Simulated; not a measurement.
Records of electronic-structure calculations.

**Random alloy of the diamond Si-C (dilute carbon) line, x = 0.0469 (64 atoms): support functions against a reference**

The cell holds 64 atoms: 61 Si and 3 C. Its edges and angles: a = 10.759 Å, b = 10.759 Å, c = 10.759 Å, α = 90.0°, β = 90.0°, γ = 90.0°. It derives from Si (diamond Si-C (dilute carbon)) and C, repeated 2×2×2. diamond Si-C (dilute carbon): 64 atoms, 3 of 64 Si sites given to C at random, cell and internal coordinates interpolated linearly between the end members (Vegard's rule); not relaxed, displaced by a Gaussian of 0.02 A. Lattice constants are starting values near those of PBE.

- method: Kohn-Sham DFT, PBE, PAW (set soft_2), plane waves (and 3 further levels or steps)
- program: unnamed code
- settings of one run: cutoff 420 eV, 1×1×1 k-mesh, fixed occupations, threads 4, repeats 1×1×1, PAW set soft 2
- cost: 11 runs, 16 min in all on 4 threads of Arm Neoverse V1, shared host (the runs of this entry)
- notes: One k-point samples the zone, so gaps and level spacings can miss the band edges. The geometry was built by rule, was displaced at random and isn’t relaxed at this level: its force components are 0.72 eV/Å r.m.s. The host structure and its lattice constant were typed by rule, without a check against the phase diagram. Only the Γ point is sampled, in a cell whose shortest periodic width is 11 Å.
- free energy per atom: -617.5003 eV/atom
- density: 2.332 g/cm³
- pressure: 2.166 GPa
- r.m.s. force component: 0.7168 eV/Å
- spacing of highest filled and lowest empty level: 0.3759 eV
- wall time of the 11 DFT runs: 16 min

Against plane waves at 750 eV, the forces differ by 0.10 meV/Å (0.014 %) with support functions medium, and by 0.009 meV/Å in the closest run (support functions high). At 64 atoms the fastest of the runs at a preset level, support functions low, takes 3.2 times the time of plane waves, in 9 SCF cycles against 8.

[Hosts, paths, dates, database ids (printed as entryN), source tags and the programs' standing remarks are cut or masked in the printed files.]
